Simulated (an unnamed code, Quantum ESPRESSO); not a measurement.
# Complex bands of TlCl, caesium chloride type, lattice constant set to 3.851 Å, part 4 of 4

Aim: how fast states decay in the gap of TlCl, caesium chloride type, lattice constant set to 3.851 Å.

Quantum ESPRESSO 7.5; plane-wave DFT, LDA, GBRV ultrasoft pseudopotentials; cross-check by the unnamed code with PAW datasets.

So far. Step 2 (Self-consistent run): The run needed 9 iterations to bring the estimated error under 1e-09 Ry.

The structure was built from a prototype and need not be the compound's stable phase.

## Step 6: Cross-check with the unnamed code

A second code with its own PAW datasets, on the same atoms.

Level of this step: plane-wave DFT, LDA, unnamed-code PAW (unnamed code).

input.yaml

```yaml
crystal:
  lattice:
    - [3.851, 0.0, 0.0]
    - [0.0, 3.851, 0.0]
    - [0.0, 0.0, 3.851]
  atoms:
    - { symbol: Tl, position: [0.0, 0.0, 0.0] }
    - { symbol: Cl, position: [0.5, 0.5, 0.5] }
kpoints:
  mp_grid: { grid: [6, 6, 6] }
hamiltonian:
  xc: lda
scf:
  occupations: { method: fixed }
  convergence: { dr2_threshold: 1.0e-09 }
output:
  transmission:
    leads: [[0, 0]]
    kpoints: [[0, 0], [0.5, 0], [0.5, 0.5], [0.25, 0]]
    e_range: [-1.92, 7.44]
    de: 0.24
```

On the command line:

```console
$ dft run input.yaml --threads 2 --pin off --max-ram 4096MiB --backend cpu --events-out ev --progress --plain --runs-dir out
```

Numbers of over 12 decimals in the logs are rounded to 6 here.

What it wrote:

```text
Engine: dft, x86_64-unknown-linux-gnu
Pseudopotentials: kind: paw
Pseudopotential: Tl, paw, valence charge 13, recommended cutoff 420 eV (normal), Tl.paw
Pseudopotential: Cl, paw, valence charge 7, recommended cutoff 420 eV (normal), Cl.paw
Functional definition: SPW92
  exchange = slater_x
  correlation = pw_c
Crystal: 2 atoms, lattice volume = 57.111 Å³
Basis set: ecut = 420 eV, 1141 PW (Γ)
Bands: 14, of which v1, the nominal top of the filled ones, is band 10 counted from 1 (9 counted from 0)
Symmetry: 48 space group operations
Space group: Pm-3m (ITA 221), of the structure as read, at distance tolerance 3.9e-5 Å
k-points: 20 of 216
Non-local potential: Tl, projectors of the file, l = 0: 2, l = 1: 2, l = 2: 2, l = 3: 1
Non-local potential: Cl, projectors of the file, l = 0: 2, l = 1: 2, l = 2: 2
PAW form: soft (Blöchl's): semilocal exchange-correlation on the pseudo side does not see the compensation charge
PAW frozen core: Tl, regenerated for the run's functional, and the local potential with it (the file was generated under x = pbe(κ = 0.804, μ = 0.219515), c = pbe(β = 0.066725))
PAW frozen core: Cl, regenerated for the run's functional, and the local potential with it (the file was generated under x = pbe(κ = 0.804, μ = 0.219515), c = pbe(β = 0.066725))
PAW one-centre angular grid: Tl, 590 points (default); XC on 64 Gauss nodes
PAW one-centre angular grid: Cl, 110 points (default); XC on 64 Gauss nodes
Initial density: superposition of atomic densities (neutral atoms: chi_scale 0, normalization atom), corrected by the library's trained network
Initial wavefunctions: pseudopotential atomic-orbital guess
Functional: x = slater, c = lda
SCF iter   1: F=—  HF=-12192.388218 eV  |F-HF|=—  |Δ(HF+E_count)|=         —  Δρ=6.96e-3  dr2=4.16e-2  ethr=1.77e-3  ⟨swp⟩=4.2  Hψ=1260  notcnv=0  defer=29
preconditioner: auto → none  [insulator: Δε(μ)=1.757 eV  Ē_g=13.116 eV  n_scr=6 (ndim 8)  ℏωp=22.0 eV  f_vac=0.000  ε∞_Penn≈3.8]
SCF iter   2: F=—  HF=-12192.374199 eV  |F-HF|=—  |Δ(HF+E_count)|=   1.40e-2  Δρ=3.04e-3  dr2=4.37e-3  ethr=2.08e-4  ⟨swp⟩=2.4  Hψ=600  notcnv=0  defer=34
SCF iter   3: F=—  HF=-12192.372841 eV  |F-HF|=—  |Δ(HF+E_count)|=   1.36e-3  Δρ=1.16e-3  dr2=4.95e-4  ethr=2.19e-5  ⟨swp⟩=2.0  Hψ=526  notcnv=0  defer=34
SCF iter   4: F=—  HF=-12192.372691 eV  |F-HF|=—  |Δ(HF+E_count)|=   1.51e-4  Δρ=3.54e-4  dr2=4.16e-5  ethr=2.48e-6  ⟨swp⟩=1.0  Hψ=280  notcnv=0  defer=29
SCF iter   5: F=—  HF=-12192.372676 eV  |F-HF|=—  |Δ(HF+E_count)|=   1.48e-5  Δρ=4.18e-5  dr2=4.94e-7  ethr=2.08e-7  ⟨swp⟩=2.3  Hψ=473  notcnv=0
SCF iter   6: F=—  HF=-12192.372674 eV  |F-HF|=—  |Δ(HF+E_count)|=   1.94e-6  Δρ=3.61e-6  dr2=4.73e-9  ethr=2.47e-9  ⟨swp⟩=1.0  Hψ=280  notcnv=0
SCF iter   7: F=-12192.372674 eV  HF=-12192.372674 eV  |F-HF|=9.09e-12  |Δ(HF+E_count)|=  7.62e-10  Δρ=4.07e-7  dr2=4.97e-11  ethr=5.00e-12  ⟨swp⟩=4.2  Hψ=1022  notcnv=0
SCF 1 converged in 7 iterations: F = -12192.372674 eV  dr2 = 4.97e-11
  greatest PAW one-centre occupation: 0.966 electrons in one spin orbital (limit 2), on the Tl atom at site 0 (counted from 0), in its partial waves of l = 2
transmission: 8 of 32 steps passed
transmission: 16 of 32 steps passed
transmission: 24 of 32 steps passed
transmission: 32 of 32 steps passed
SCF converged after 7 iterations
Free energy (F): -12192.372674 eV
Harris-Foulkes:  -12192.372674 eV  (|F-HF|=9.09e-12)
Internal energy: -12192.372674 eV  (E = F + TS)
E sigma→0 (E₀):  -12192.372674 eV
Fermi energy:    4.694007 eV
--- Per-component energies (eV) ---
  E_band       = -47.561369
  E_kinetic    = 490.777431
  E_local      = -1204.242285  (includes V_loc(G=0)·N_el)
  E_nonlocal   = 352.233077
  E_hartree    = 423.311503
  E_xc         = -334.169015
  E_vxc        = -263.405343  (∫ρ·V_xc dr)
  E_paw        = -10491.056027  (= ΣΔE_a)
  E_vpaw       = -269.547181  (= ΣTr[D̂ρ^β])
  E_aug_tail   = 0.000133  (compensation charges beyond the density's cutoff)
  E_ewald      = -1429.276423
  E_core_change = 0.048931  (= ΣΔE_core)
  E_smearing   = -0.000000  (= −TS)
  E_closure    = -0.000000  (closes the sum)
  Σ components = -12192.372674   (vs F -12192.372674, Δ=0.00e0)
--- Band table (eV; the first three rows and the last of 20) ---
  k-point 0: bands = [... 6 lower, 0.0255, 3.2441, 3.2441, 3.2441, 12.3004, 12.3004, 12.3004, 12.3225]
  k-point 1: bands = [... 6 lower, -0.1903, 3.3478, 3.3478, 3.4396, 10.1463, 11.9925, 11.9925, 12.4899]
  k-point 2: bands = [... 6 lower, -0.5989, 3.5677, 3.5677, 4.0537, 7.8540, 11.3763, 11.3763, 12.9346]
  k-point 19: bands = [... 6 lower, 2.3989, 2.7519, 2.7519, 2.7519, 7.0745, 7.0745, 7.0745, 17.2211]
--- Transmission ---
  basis      : 137 plane waves across, 8 finite elements along
  points     : 4, as listed
  energies   : 40 from -1.920000 to 7.440000 eV about the Fermi level, 0.240000 eV apart; the leads are filled to 0.947278 eV, and channels, transmission and decay are at 0.960000 eV
  crystal 0  : Tl1Cl1, at the sites [0, 0], period 3.8510 Å: whole cells are its period
    offset         : up to 0.0000 Å between an atom of the period and one for which it stands
    channels       : 0.000000e0 a spin
    conductance    : none, the energies end too early or step too widely for 300 K: set another output.transmission.e_range or a lower de, or, where they end at an eighth of basis.ecutwfc, a higher one
    slowest decay  : 0.1542 /Å at (0.0000, 0.0000)
```

Run time: 7.4 s. Hardware: 2 threads of AMD EPYC 9R45, shared host; peak memory 0.43 GiB.

Read from the output:

```
free energy                                      : -12192.3727 eV
gap by band count                                : 1.895 eV
symmetry operations                              : 48
slowest decay at the grid energy nearest mid-gap : 0.1542 Å⁻¹
peak of the smallest κ at the zone centre        : 0.1542 Å⁻¹
energy of the peak at the zone centre            : 0.96 eV
peak of the smallest κ at (1/2, 0)               : 0.2316 Å⁻¹
peak of the smallest κ at (1/2, 1/2)             : 0.3099 Å⁻¹
peak of the smallest κ at (1/4, 0)               : 0.4524 Å⁻¹
valence top, on the run's zero                   : 4.694 eV
```

K across = (0, 0) in the cell's reciprocal vectors; values within 0.0025 1/Å of each other count once, columns are sorted by size at each energy, a dash where no further value was kept. Im kz of the slowest decaying states against energy, zero at the highest filled level of the SCF mesh:

```csv
energy (eV),decay 1 (Å⁻¹),decay 2 (Å⁻¹),decay 3 (Å⁻¹)
-1.92,0.489,0.499,1.40
-1.68,0.311,0.367,0.550
-1.20,0.592,1.42,1.50
-0.96,0.162,0.603,1.43
-0.72,0.361,0.612,1.44
-0.24,0.514,0.623,1.44
0.00,0.00169,0.557,0.627
0.24,0.113,0.589,0.629
0.72,0.154,0.631,1.39
0.96,0.154,0.630,0.644
1.20,0.145,0.629,0.653
1.68,0.0909,0.624,0.663
1.92,0.621,0.663,1.33
2.16,0.617,0.662,1.31
2.64,0.607,0.653,1.28
2.88,0.601,0.645,1.27
3.36,0.586,0.624,1.24
3.60,0.578,0.610,1.22
3.84,0.570,0.595,1.21
4.32,0.550,0.556,1.17
4.56,0.533,0.539,1.13
4.80,0.506,0.528,1.08
5.28,0.440,0.503,0.982
5.52,0.397,0.489,0.929
5.76,0.345,0.474,0.874
6.24,0.171,0.442,0.754
6.48,0.424,0.687,1.00
6.72,0.406,0.612,0.978
7.20,0.366,0.424,0.929
7.44,0.283,0.346,0.903
```

K across = (0, 0) in the cell's reciprocal vectors. The Re kz of states that move upwards by energy, zero at the highest filled level of the SCF mesh:

```csv
energy (eV),channel 1 (Å⁻¹),channel 2 (Å⁻¹),channel 3 (Å⁻¹)
-1.92,-,-,-
-1.68,-,-,-
-1.20,0.306,0.453,0.453
-0.96,0.425,-,-
-0.72,0.516,-,-
-0.24,0.676,-,-
0.00,-,-,-
0.24,-,-,-
0.72,-,-,-
0.96,-,-,-
1.20,-,-,-
1.68,-,-,-
1.92,-0.783,-,-
2.16,-0.706,-,-
2.64,-0.619,-,-
2.88,-0.583,-,-
3.36,-0.517,-,-
3.60,-0.487,-,-
3.84,-0.457,-,-
4.32,-0.400,-,-
4.56,-0.373,-,-
4.80,-0.345,-,-
5.28,-0.291,-,-
5.52,-0.264,-,-
5.76,-0.237,-,-
6.24,-0.182,-,-
6.48,-0.663,-0.663,-0.154
6.72,-0.526,-0.526,-0.124
7.20,-0.318,-0.318,-0.0614
7.44,-0.196,-0.196,-0.0270
```

K across = (1/2, 0) in the cell's reciprocal vectors; values within 0.0025 1/Å of each other count once, columns are sorted by size at each energy, a dash where no further value was kept. Im kz of the slowest decaying states against energy, zero at the highest filled level of the SCF mesh:

```csv
energy (eV),decay 1 (Å⁻¹),decay 2 (Å⁻¹),decay 3 (Å⁻¹)
-1.92,1.14,1.21,1.27
-1.68,1.12,1.13,1.16
-1.44,1.02,1.11,1.12
-1.20,0.788,1.10,1.11
-0.96,0.0628,0.130,1.08
-0.72,0.144,0.781,1.07
-0.48,0.184,0.917,1.05
-0.24,0.208,0.989,1.03
0.00,0.00172,0.223,1.02
0.24,0.192,0.230,1.00
0.72,0.227,0.332,0.966
0.96,0.215,0.384,0.948
1.20,0.196,0.433,0.930
1.44,0.167,0.479,0.911
1.68,0.120,0.526,0.892
1.92,0.577,0.873,0.905
2.16,0.634,0.854,0.884
2.40,0.705,0.834,0.863
2.64,0.813,0.840,1.03
2.88,0.795,0.817,1.01
3.12,0.776,0.792,0.989
3.36,0.757,0.766,0.941
3.60,0.737,0.810,1.05
3.84,0.646,0.709,0.718
4.08,0.514,0.678,0.699
4.32,0.388,0.645,0.680
4.56,0.242,0.609,0.661
4.80,0.0716,0.570,0.642
5.28,0.186,0.481,0.603
5.52,0.213,0.428,0.582
5.76,0.231,0.365,0.562
6.00,0.243,0.287,0.540
6.24,0.175,0.249,0.518
6.48,0.0876,0.251,0.494
6.72,0.151,0.248,0.469
6.96,0.187,0.240,0.442
7.20,0.212,0.227,0.413
7.44,0.207,0.229,0.380
```

K across = (1/2, 1/2) in the cell's reciprocal vectors; values within 0.0025 1/Å of each other count once, columns are sorted by size at each energy, a dash where no further value was kept. Table of Im kz of the slowest decaying states by energy, zero at the highest filled level of the SCF mesh:

```csv
energy (eV),decay 1 (Å⁻¹),decay 2 (Å⁻¹),decay 3 (Å⁻¹)
-1.92,0.0664,0.205,-
-1.68,0.214,0.246,-
-1.44,0.273,0.279,-
-1.20,0.291,0.319,-
-0.96,0.0263,0.302,0.346
-0.72,0.223,0.308,0.364
-0.48,0.300,0.311,0.375
-0.24,0.310,0.351,0.381
0.00,0.306,0.381,0.388
0.24,0.299,0.378,0.417
0.72,0.278,0.359,0.458
0.96,0.263,0.343,0.472
1.20,0.245,0.322,0.484
1.44,0.222,0.296,0.493
1.68,0.195,0.262,0.500
1.92,0.161,0.218,0.505
2.16,0.113,0.155,0.508
2.40,0.510,1.42,-
2.64,0.510,1.41,-
2.88,0.509,1.39,-
3.12,0.507,1.38,-
3.36,0.504,1.37,-
3.60,0.500,1.35,-
3.84,0.494,1.34,-
4.08,0.487,1.33,-
4.32,0.480,1.31,-
4.56,0.471,1.29,-
4.80,0.0825,0.461,1.28
5.28,0.222,0.438,1.25
5.52,0.260,0.424,1.23
5.76,0.289,0.409,1.21
6.00,0.313,0.393,1.20
6.24,0.332,0.374,1.18
6.48,0.349,0.354,1.16
6.72,0.332,0.362,1.14
6.96,0.306,0.373,1.12
7.20,0.277,0.381,1.10
7.44,0.243,0.388,1.08
```

K across = (1/4, 0) in the cell's reciprocal vectors; values within 0.0025 1/Å of each other count once, columns are sorted by size at each energy, a dash where no further value was kept. Im kz of the slowest decaying states against energy, zero at the highest filled level of the SCF mesh:

```csv
energy (eV),decay 1 (Å⁻¹),decay 2 (Å⁻¹),decay 3 (Å⁻¹)
-1.92,0.156,0.687,1.09
-1.44,0.165,0.428,1.05
-0.96,0.161,0.996,1.29
-0.48,0.569,0.939,1.29
-0.24,0.185,0.642,0.908
0.00,0.264,0.693,0.876
0.24,0.318,0.731,0.842
0.72,0.392,0.773,0.782
1.20,0.435,0.709,0.811
1.68,0.452,0.656,0.827
2.16,0.447,0.611,0.832
2.64,0.418,0.568,0.829
2.88,0.392,0.546,0.825
3.36,0.484,0.491,0.812
3.84,0.406,0.526,0.793
4.32,0.173,0.526,0.768
4.80,0.267,0.491,0.737
5.28,0.260,0.698,0.737
5.76,0.492,0.648,0.653
6.00,0.522,0.616,0.676
6.48,0.536,0.543,0.549
6.96,0.174,0.351,0.487
7.44,0.0867,0.421,0.426
```

## Step 7: A check by hand

T falls as exp(−2κd). With κ = 0.155 1/Å, 10 Å of barrier pass exp(−2 × 0.155 × 10) = 0.045 of that channel, interfaces aside.

## Step 8: Summary of results

| Property | Result |
| --- | --- |
| gap on the SCF mesh | 1.90 eV |
| smallest κ at mid-gap among the four k points, at the zone centre | 0.155 Å⁻¹ |
| peak of the smallest κ in the stop band at the zone centre | 0.155 Å⁻¹ |
| peak of the smallest κ in the stop band at (1/2, 0) | 0.232 Å⁻¹ |
| peak of the smallest κ in the stop band at (1/2, 1/2) | 0.310 Å⁻¹ |
| peak of the smallest κ in the stop band at (1/4, 0) | 0.453 Å⁻¹ |
| energy of the peak at the zone centre, over the highest filled level | 0.72 eV |
| peak at the zone centre by the unnamed code | 0.154 Å⁻¹ |

What this shows: With a gap of 1.90 eV on the mesh, the smallest κ at mid-gap among the four k points, at the zone centre is 0.155 Å⁻¹ (LDA, GBRV ultrasoft). For a barrier with the Fermi level at mid-gap the slowest state found, at the zone centre, loses a factor of ten in probability every 7.4 Å or so. Stop bands away from the zone centre are mostly wider than the gap, so their peaks can lie above the conduction bottom. At the zone centre pwcond's peak is 0.155 and the unnamed code's 0.154 1/Å, 1 % apart. A semilocal gap is too small, often by a third to a half and by more in narrow-gap crystals, so real barriers decay faster. Spin-orbit coupling is left out; depending on the atoms that carry the levels of interest, it can split and shift them by tenths of an eV to an eV or more.

[Logs are printed without paths, hosts, clocks, repeated set-up lines and the standing remarks that a program may print on its own settings, such as how far it seeks lower states.]

[Hosts, paths, dates, database ids (printed as entryN), source tags and the programs' standing remarks are cut or masked in the printed files.]

[Maps of the electrostatic potential energy from the unnamed code leave out the sawtooth potential of an applied field or a dipole correction, so their vacuum need not be flat; planar profiles and work functions include it.]
